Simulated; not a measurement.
# Simulated STM of 1T-SnSSe, 2 layers, AB, part 2 of 2

Aim: Tersoff-Hamann images and vacuum spectra of 1T-SnSSe, 2 layers, AB.

Plane-wave DFT, r2SCAN-D4, built-in PAW (the session's first sound run).

So far. Step 2 (Relaxing the slab): The lattice constant a goes from 3.785 to 3.744 Å. Step 3 (Band densities for the images): Over the biases and setpoints the corrugation runs from 0.036 to 0.46 Å.

### Step 5. A changed input

This step: plane-wave DFT, r2SCAN-D4, built-in PAW; Tersoff-Hamann images, but for the change named below.

Another changed input: it repeats the earlier run that gave the images with scf.lower_state_search to standard, hamiltonian.pseudopotentials to kind: paw_fr and magnetization to noncollinear: true, spin_orbit: true; its output block differs too.

input.yaml reads:

```yaml
crystal:
  lattice:
    - [3.7439471085, 0.0, 0.0]
    - [-1.8719735542, 3.2423533064, 0.0]
    - [0.0, 0.0, 26.2749170244]
  atoms:
    - { symbol: Se, position: [0.6666666667, 0.3333333333, 0.3235024488] }
    - { symbol: Sn, position: [0.0, 0.0, 0.3841920391] }
    - { symbol: S, position: [0.3333333333, 0.6666666667, 0.4390216434] }
    - { symbol: Se, position: [0.0, 0.0, 0.5609797958] }
    - { symbol: Sn, position: [0.3333333333, 0.6666666667, 0.6216524058] }
    - { symbol: S, position: [0.6666666667, 0.3333333333, 0.6764975512] }
kpoints:
  mp_grid: { grid: [18, 18, 1] }
hamiltonian:
  xc: r2scan
  dispersion: d4
  pseudopotentials: { kind: paw_fr }
scf:
  occupations: { method: fermi_dirac, width: 0.05 }
  convergence: { dr2_threshold: 1.0e-09 }
  n_extra_bands: 13
  lower_state_search: standard
efield:
  axis: 3
  dipole_correction: true
  ramp_position: 0.97
  ramp_width: 0.06
output:
  band_densities: [{ e_range: [-2.0, 0] }, { e_range: [0, 2.0] }]
  write_potential: true
  write_density: true
  volumetric_format: npy
magnetization:
  noncollinear: true
  spin_orbit: true
```

Started as:

```bash
$ dft run input.yaml --threads 4 --pin off --max-ram 6144MiB --backend cpu --events-out ev --progress --plain --runs-dir out
```

Wall time 2.6 min (4 threads of AMD EPYC 9R14 (Zen 4), shared host); peak memory 5 GiB.

Numbers from this step:

* dipole along the normal: -0.03953 e·Å
* decay constant at +2 V: 1.318 Å⁻¹
* step between the vacuum levels: 0.5892 eV

Tip height over the top atom over a1 and a2. Constant current at the density 2.201e-05 e/Å^3, sample bias -2 V.

Ten even steps from '0' (3.31 Å) to '9' (3.68 Å), each cell a mean:
```
000111233444555554443322110000
000112223334444443333221110000
111112222233333332222211111111
222222222222222222222222222222
322222221111111112222223333333
333322211111111122233334444444
443322211111111223344455555555
544332211111112234455566666665
554332211111223445566777777766
654332211112234556677888887776
654332211123345567788888888776
654332212233456778899999988876
554322222334567788999999998776
543322223345667889999999988776
433222223455678899999999987765
432212233456778899999999887655
322112234456788899999988876544
211111234556778899998887765433
110111234556778888888776654332
000011234556677777777665543211
000011234456667777666554332110
000011233455566666555443221000
```
Columns: a1 from 0 to 0.967; rows upwards: a2 from 0 to 0.967.

Tip height over the top atom over a1 and a2. Constant current at the density 7.642e-06 e/Å^3, sample bias +2 V.

Ten even steps from '_' (3.35 Å) to '@' (3.59 Å), each cell a mean:
```
@@@@@@@@@@%%%%####****++++++====++++++****####%%%%@@@@@@@@@@
@@@@@@@@%%%%####******++++++++++++++****####%%%%%%@@@@@@@@@@
@@@@%%%%%%######****++++++++++++++****######%%%%%%@@@@@@@@@@
%%%%%%%%######****++++++++++++++******######%%%%%%%%%%@@%%%%
%%########********++++++++++++++******########%%%%%%%%%%%%%%
######********++++++++++++++++++********####################
**********++++++++++++++++++++++++**************************
++++++++++++++++++++++++++++++++++++++++++++++++++++++++++++
++++++++++++++++++++++++++++++++++++++++================++++
====++++++++++++++++++++++++++++========--------------======
====++++++++++++++++++++++++======------::::::::::::------==
==++++++++**********++++++++====----::::..........::::----==
++++++****************++++====--::::....________....::----==
++******########******++++==----::..____________..::::--==++
****##############****++++==--::....__________..::::--==++++
######%%%%%%######****++====--::..__________..::::--==++****
##%%%%%%%%%%%%######**++====--::....____....::--====++**####
%%%%@@@@@@%%%%%%####**++====--::........::::--==++++**####%%
@@@@@@@@@@@@%%%%####**++====--::::::::::----==++****##%%%%%%
@@@@@@@@@@@@%%%%####**++====------------==++++**####%%%%@@@@
@@@@@@@@@@@@%%%%##****++++====----======++++**####%%%%@@@@@@
@@@@@@@@@@%%%%%%##****++++==========++++****####%%%%@@@@@@@@
```
Columns: a1 from 0 to 0.967; rows upwards: a2 from 0 to 0.967.

```tsv
quantity	this run	earlier run	difference
dipole along the normal (e·Å)	-0.03953	-0.03901	-5.1e-4
decay constant at -2 V (Å⁻¹)	1.521	1.521	-2.4e-4
corrugation at -2 V, setpoint from 3.5 Å (Å)	0.3781	0.3772	8.9e-4
decay constant at +2 V (Å⁻¹)	1.318	1.341	-0.023
corrugation at +2 V, setpoint from 3.5 Å (Å)	0.2402	0.2600	-0.020
```

What moves beyond 0.01 in its unit (for the dipole 0.5 % and 5e-5 e·Å, for corrugations under 0.1 Å a tenth of their size): dipole along the normal (-0.000515 e·Å), decay constant at +2 V (-0.0226 Å⁻¹) and corrugation at +2 V, setpoint from 3.5 Å (-0.0198 Å).

### Step 6. Summary of results

| Property | Result |
| --- | --- |
| filled states, sample bias -1.2 V, setpoint the mean density at 3.5 Å | corrugation 0.46 Å, highest over S |
| filled states, sample bias -2 V, setpoint the mean density at 3.5 Å | corrugation 0.38 Å, highest over S |
| filled states, sample bias -2.8 V, setpoint the mean density at 3.5 Å | corrugation 0.35 Å, highest over S |
| empty states, sample bias +1.2 V, setpoint the mean density at 3.5 Å | corrugation 0.45 Å, highest 2.2 Å off the nearest upper atom (S) |
| empty states, sample bias +2 V, setpoint the mean density at 3.5 Å | corrugation 0.26 Å, highest 2.2 Å off the nearest upper atom (S) |
| empty states, sample bias +2.8 V, setpoint the mean density at 3.5 Å | corrugation 0.036 Å, highest 2.2 Å off the nearest upper atom (S) |

**Reading.** The bright spots lie over S in the filled states and over a site between the upper atoms in the empty states, with corrugations from 0.036 to 0.46 Å. Between 3 and 5 Å the density falls as exp(−2κz) with κ from 1.16 to 1.53 Å⁻¹, so the current drops by a factor of 10 to 21 per ångström. Biases count from the Fermi level of the run, which lies in the gap, so windows that don't reach a band edge give no image. The Tersoff-Hamann model takes an s-wave tip and leaves out forces between tip and sample. Spin-orbit coupling enters in a check alone.

[Logs are printed without paths, hosts, clocks, repeated set-up lines and the standing remarks that a program may print on its own settings, such as how far it seeks lower states.]

[Hosts, paths, dates, database ids (printed as entryN), source tags and the programs' standing remarks are cut or masked in the printed files.]
